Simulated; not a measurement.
# How WS2 (Tungstenite) absorbs and reflects light

Wanted: where WS2 (Tungstenite) starts to absorb, how strongly, and its refractive index. The cell comes from an older database entry, whose edges can differ from later determinations, mostly by under a per cent.

Calculated with an electronic-structure code; DFT, PBE, plane-wave PAW, default files, scalar-relativistic, independent-particle optical response without local fields.

The database entry behind the starting cell differs from later determinations by our own check (an axis about 1.4 % long against later determinations), so it need not match the best structure at ambient conditions.

## (1) The starting structure

The structure is hexagonal, space group P6_3/mmc (No. 194). The conventional cell has a = 3.180 Å, b = 3.180 Å, c = 12.500 Å, α = 90.00°, β = 90.00°, γ = 120.00°. W has 6 S at 2.41 Å nearest. S has 3 W at 2.41 Å nearest. Farther neighbours and most contacts between anions are not listed.

## (2) Ground state and bands

First the ground state: is it a metal or has it a gap?

This step: DFT, PBE, plane-wave PAW, default files, scalar-relativistic, ground state.

input.yaml reads:

```yaml
crystal:
  lattice:
    - [3.18, 0.0, 0.0]
    - [-1.59, 2.753960784, 0.0]
    - [0.0, 0.0, 12.5]
  atoms:
    - { symbol: W, position: [0.6666666667, 0.3333333333, 0.75] }
    - { symbol: W, position: [0.3333333333, 0.6666666667, 0.25] }
    - { symbol: S, position: [0.6666666667, 0.3333333333, 0.375] }
    - { symbol: S, position: [0.3333333333, 0.6666666667, 0.875] }
    - { symbol: S, position: [0.6666666667, 0.3333333333, 0.125] }
    - { symbol: S, position: [0.3333333333, 0.6666666667, 0.625] }
kpoints:
  mp_grid: { grid: [8, 8, 2] }
  band_path:
    path:
      - [[0.0, 0.0, 0.0], [0.5, 0.0, 0.0], [0.33333333, 0.33333333, 0.0], [0.0, 0.0, 0.0], [0.0, 0.0, 0.5], [0.5, 0.0, 0.5], [0.33333333, 0.33333333, 0.5], [0.0, 0.0, 0.5]]
      - [[0.5, 0.0, 0.5], [0.5, 0.0, 0.0]]
      - [[0.33333333, 0.33333333, 0.0], [0.33333333, 0.33333333, 0.5]]
    npoints: 7
scf:
  occupations: { method: fermi_dirac, width: 0.05 }
  n_extra_bands: 10
hamiltonian:
  xc: pbe
  pseudopotentials: { kind: paw }
output:
  forces: true
  stress: true
  populations: true
  write_bands: true
  write_density: true
  write_potential: true
  elf: true
  volumetric_format: npy
```

On the command line:

```console
dft run input.yaml --threads 4 --pin off --max-ram 8192MiB --backend cpu --events-out ev --progress --plain --runs-dir out
```

Numbers of over 12 decimals in the logs are rounded to 6 here.

Output:

```text
scf.n_extra_bands = 10 over 26 filled bands (N_el = 52.0): the run solves 36 bands
Engine: dft, aarch64-unknown-linux-gnu
Pseudopotentials: kind: paw
Pseudopotential: W, paw, valence charge 14, recommended cutoff 420 eV (normal), W.paw
Pseudopotential: S, paw, valence charge 6, recommended cutoff 420 eV (normal), S.paw
Functional definition: PBE
  parameter kappa = 0.804
  parameter beta = 0.066725
  exchange = pbe_x(kappa = kappa, mu = beta*pi^2/3)
  correlation = pbe_c(beta = beta)
Crystal: 6 atoms, lattice volume = 109.470 Å³
Basis set: ecut = 420 eV, 2129 PW (Γ), exchange–correlation on 48×48×180 points (8 copies of the dense FFT grid, shifted against one another)
Bands: 36, of which v1, the nominal top of the filled ones, is band 26 counted from 1 (25 counted from 0)
Symmetry: 24 space group operations
Space group: P63/mmc (ITA 194), of the structure as read, at distance tolerance 4.8e-5 Å
k-points: 20 of 128
Non-local potential: W, projectors of the file, l = 0: 3, l = 1: 2, l = 2: 2, l = 3: 1
Non-local potential: S, projectors of the file, l = 0: 2, l = 1: 2, l = 2: 2
PAW form: soft (Blöchl's): semilocal exchange-correlation on the pseudo side does not see the compensation charge
PAW one-centre angular grid: W, 590 points (default); XC on 64 Gauss nodes
PAW one-centre angular grid: S, 110 points (default); XC on 64 Gauss nodes
Initial density: superposition of atomic densities (neutral atoms: chi_scale 0, normalization atom), corrected by the library's trained network
Initial wavefunctions: pseudopotential atomic-orbital guess
Functional: x = pbe(κ = 0.804, μ = 0.219515), c = pbe(β = 0.066725)
SCF iter   1: F=—  HF=-24382.790560 eV  |F-HF|=—  |Δ(HF+E_count)|=         —  Δρ=5.05e-3  dr2=1.46e-2  ethr=1.77e-3  ⟨swp⟩=6.7  Hψ=3414  notcnv=0  defer=1
preconditioner: auto → Resta (q_TF=auto, 2.410 Å⁻¹)  ε∞=6.1  [insulator: Δε(μ)=1.181 eV  Ē_g=9.420 eV  σ=0.050 eV  W_gap=1.00  n_scr=26 (ndim 8)  ℏωp=21.3 eV  f_vac=0.025  D(μ)=0.00/eV (n_scr^D=0)  ε∞_Penn≈6.1]
SCF iter   2: F=—  HF=-24382.795149 eV  |F-HF|=—  |Δ(HF+E_count)|=   4.59e-3  Δρ=2.70e-3  dr2=2.01e-3  ethr=2.81e-5  ⟨swp⟩=2.1  Hψ=1107  notcnv=0  defer=21
SCF iter   3: F=—  HF=-24382.798972 eV  |F-HF|=—  |Δ(HF+E_count)|=   3.82e-3  Δρ=1.12e-3  dr2=4.01e-4  ethr=3.87e-6  ⟨swp⟩=2.4  Hψ=994  notcnv=0  defer=21
SCF iter   4: F=—  HF=-24382.799810 eV  |F-HF|=—  |Δ(HF+E_count)|=   8.38e-4  Δρ=6.66e-5  dr2=8.32e-6  ethr=7.72e-7  ⟨swp⟩=2.0  Hψ=996  notcnv=0  defer=21
SCF iter   5: F=—  HF=-24382.799822 eV  |F-HF|=—  |Δ(HF+E_count)|=   1.16e-5  Δρ=1.81e-5  dr2=5.81e-7  ethr=1.60e-8  ⟨swp⟩=2.1  Hψ=972  notcnv=0  defer=21
SCF iter   6: F=-24382.799822 eV  HF=-24382.799822 eV  |F-HF|=5.20e-9  |Δ(HF+E_count)|=   3.27e-8  Δρ=6.36e-6  dr2=6.01e-8  ethr=1.92e-10  ⟨swp⟩=14.3  Hψ=5198  notcnv=0
SCF 1 converged in 6 iterations: F = -24382.799822 eV  dr2 = 6.01e-8
  greatest PAW one-centre occupation: 1.000 electrons in one spin orbital (limit 2), on the W atom at site 1 (counted from 0), in its partial waves of l = 0
NSCF: frozen V_eff on 66 k-points
SCF converged after 6 iterations
Free energy (F): -24382.799822 eV
Harris-Foulkes:  -24382.799822 eV  (|F-HF|=5.20e-9)
Internal energy: -24382.799821 eV  (E = F + TS)
E sigma→0 (E₀):  -24382.799822 eV
Entropy (-TS):   -0.000001 eV (-0.000 meV/atom)
Fermi energy:    11.794182 eV
--- Per-component energies (eV) ---
  E_band       = -396.023600
  E_kinetic    = 1332.610420
  E_local      = -3640.450987  (includes V_loc(G=0)·N_el)
  E_nonlocal   = 114.704649
  E_hartree    = 1448.736126
  E_xc         = -924.383432
  E_vxc        = -830.174653  (∫ρ·V_xc dr)
  E_paw        = -19526.253363  (= ΣΔE_a)
  E_vpaw       = -270.179381  (= ΣTr[D̂ρ^β])
  E_aug_tail   = -0.000119  (compensation charges beyond the density's cutoff)
  E_ewald      = -3187.763116
  E_smearing   = -0.000001  (= −TS)
  E_closure    = 0.000000  (closes the sum)
  Σ components = -24382.799822   (vs F -24382.799822, Δ=0.00e0)
--- Forces (eV/Å), atoms counted from 1 ---
  atom   1  W     -0.00000000    -0.00000000    -0.00000000
  atom   2  W     -0.00000000     0.00000000     0.00000000
  atom   3  S     -0.00000000    -0.00000000     0.12957680
  atom   4  S      0.00000000     0.00000000     0.12957680
  atom   5  S      0.00000000    -0.00000000    -0.12957680
  atom   6  S     -0.00000000     0.00000000    -0.12957680
  max |Σ_I F_I| component: 2.78e-17 eV/Å
--- Stress (GPa, compression-positive) ---
        1.663643      -0.000000      -0.000000
       -0.000000       1.663643      -0.000000
       -0.000000      -0.000000       3.508480
  P = ⅓ Tr σ = 2.2786 GPa (22.786 kbar)
--- Band table (eV; the first three rows and the last of 20) ---
  k-point 0: bands = [... 22 lower, 8.9991, 9.6947, 10.1736, 11.2656, 13.5106, 13.5106, 13.5185, 13.5185, ... 6 higher]
  k-point 1: bands = [... 22 lower, 8.9779, 8.9779, 10.9618, 10.9618, 13.5075, 13.5075, 13.5075, 13.5075, ... 6 higher]
  k-point 2: bands = [... 22 lower, 9.0181, 9.8758, 10.1580, 10.7890, 13.1084, 13.3548, 13.3813, 13.5075, ... 6 higher]
  k-point 19: bands = [... 22 lower, 8.3340, 8.3340, 10.4282, 10.4282, 12.7087, 12.7087, 14.0020, 14.0020, ... 6 higher]
--- Löwdin populations: 6 sites ---
  site symbol       q [e]
     0      W     13.5340
     1      W     13.5340
     2      S      6.1152
     3      S      6.1152
     4      S      6.1152
     5      S      6.1152
  spilling = 0.009058 (of n_electrons = 52.000000)
```

Elapsed: 2.2 s, on 4 threads of Arm Neoverse V2, shared host; peak memory 0.45 GiB; 8.3 s of CPU time.

Reading the cycles: dr2 is the Hartree energy of the density residual (eV), the measure of convergence; HF is the Harris–Foulkes estimate of the energy, which meets the free energy F at convergence.

Read-outs, printed or worked out from the files:

```
free energy                  : -24382.7998 eV
Fermi energy                 : 11.79 eV
gap by band count            : 1.189 eV
electrons                    : 52
symmetry operations          : 24
pressure                     : 2.279 GPa
volume                       : 109.5 Å³
gap on the path              : 1.074 eV
least direct gap on the path : 1.739 eV
```

There is a gap, 1.07 eV on the path, so no carriers' term is needed. The cell is left with a pressure of 2.3 GPa and forces up to 0.13 eV/Å, as it stands unrelaxed at this level.

Electronic bands along the path, in eV, zero at the Fermi level; v1 is the highest filled band, c1 the lowest empty one:

| point | v4 | v3 | v2 | v1 | c1 | c2 | c3 | c4 |
| --- | --- | --- | --- | --- | --- | --- | --- | --- |
| Γ | -2.79 | -2.10 | -1.62 | -0.53 | 1.72 | 1.72 | 1.72 | 1.72 |
| 0.43 of the way | -2.98 | -2.22 | -1.87 | -1.74 | 0.87 | 1.35 | 1.54 | 1.69 |
| M | -2.54 | -2.38 | -2.19 | -2.03 | 1.67 | 1.71 | 2.03 | 2.25 |
| 0.43 of the way | -3.43 | -3.12 | -1.79 | -1.58 | 1.42 | 1.51 | 2.21 | 2.38 |
| K | -3.43 | -3.43 | -1.26 | -1.10 | 0.64 | 0.64 | 1.66 | 2.73 |
| 0.43 of the way | -2.68 | -2.57 | -2.06 | -2.03 | 0.55 | 1.36 | 1.68 | 1.73 |
| Γ | -2.79 | -2.10 | -1.62 | -0.53 | 1.72 | 1.72 | 1.72 | 1.72 |
| 0.57 of the way | -2.80 | -2.71 | -1.16 | -0.62 | 1.71 | 1.71 | 1.72 | 1.72 |
| A | -2.82 | -2.82 | -0.83 | -0.83 | 1.71 | 1.71 | 1.71 | 1.71 |
| 0.43 of the way | -2.71 | -2.71 | -1.75 | -1.75 | 1.23 | 1.23 | 1.44 | 1.44 |
| L | -2.46 | -2.46 | -2.10 | -2.10 | 1.69 | 1.69 | 2.15 | 2.15 |
| 0.57 of the way | -3.36 | -3.36 | -1.55 | -1.55 | 1.24 | 1.24 | 2.31 | 2.31 |
| H | -3.56 | -3.56 | -1.19 | -1.19 | 0.64 | 0.64 | 2.12 | 2.12 |
| 0.57 of the way | -2.47 | -2.47 | -1.90 | -1.90 | 0.94 | 0.94 | 1.52 | 1.52 |
| A | -2.82 | -2.82 | -0.83 | -0.83 | 1.71 | 1.71 | 1.71 | 1.71 |
| jump to L | -2.46 | -2.46 | -2.10 | -2.10 | 1.69 | 1.69 | 2.15 | 2.15 |
| 0.43 of the way | -2.51 | -2.41 | -2.16 | -2.06 | 1.68 | 1.70 | 2.08 | 2.21 |
| M | -2.54 | -2.38 | -2.19 | -2.03 | 1.67 | 1.71 | 2.03 | 2.25 |
| jump to K | -3.43 | -3.43 | -1.26 | -1.10 | 0.64 | 0.64 | 1.66 | 2.73 |
| 0.57 of the way | -3.51 | -3.51 | -1.24 | -1.13 | 0.64 | 0.64 | 1.82 | 2.48 |
| H | -3.56 | -3.56 | -1.19 | -1.19 | 0.64 | 0.64 | 2.12 | 2.12 |

Electrostatic potential energy in the ac plane at fractional y = 0.333, with atoms of W and S within 0.2 Å of it. With pseudopotentials it is smooth inside the atoms' cores, unlike the true potential.

Ten even steps from '0' (-38 eV) to '9' (16 eV), each cell a mean:
```
9999999999999999
9999999999999999
8877788999999999
8888888888778888
8888887642112357
7889875200000014
7899886300000025
8888888765444578
8877788999999998
8888889999999999
9999999999999999
9999999999999999
9999999999999999
9999999865444678
8999997522332137
8999988532222247
8777788877666788
7655567888999888
7666677888888888
8888888764434578
8999987422332137
8999998632222257
9999999987667889
9999999999999999
```
Atoms in or near the plane, at fractional coordinates: W at (0.67, 0.75), S at (0.67, 0.38), S at (0.67, 0.12).

ELF in the ac plane at fractional y = 0.333, with atoms of W and S within 0.2 Å of it. It is the smooth field of the valence electrons, not physical close to the nuclei.

Ten even steps from '_' (0.02) to '@' (0.93), each cell a mean:
```
..::------::..__________________
**########**==::..__________::==
####%%%%####**==--::......::==**
**##########++==--::::::::::--++
--==++++++--::::==++****++==--::
::::----::..--**##++::::==##**==
::::--==--::::==****++==**##++--
==********++--::::--======--::--
############**++--::::..::::==**
####%%%%####**==::..____....--++
==****##**++--..____________..::
____......________........______
..________..--++##%%%%%%%%##++--
**::____..==##@@@@@@@@@@@@@@@@%%
##==....--**%%%%##==::..--##%%%%
**==::..--**%%%%%%++--::==##%%%%
--........::==****##******##**++
::::------::::::::::::::::::::..
::::::::::::::----==========--::
==::....::==**##%%##****##%%%%##
##==::..--**%%%%##--..__::**%%%%
##--..__::**%%@@%%##++++**%%@@%%
==..______--**%%@@@@@@@@@@@@%%##
____________..::==++****++==--..
```
Atoms in or near the plane, at fractional coordinates: W at (0.67, 0.75), S at (0.67, 0.38), S at (0.67, 0.12).

(Continued in part 2 of 2.)

[Logs are printed without paths, hosts, clocks, repeated set-up lines and the standing remarks that a program may print on its own settings, such as how far it seeks lower states.]

[Hosts, paths, dates, database ids (printed as entryN), source tags and the programs' standing remarks are cut or masked in the printed files.]
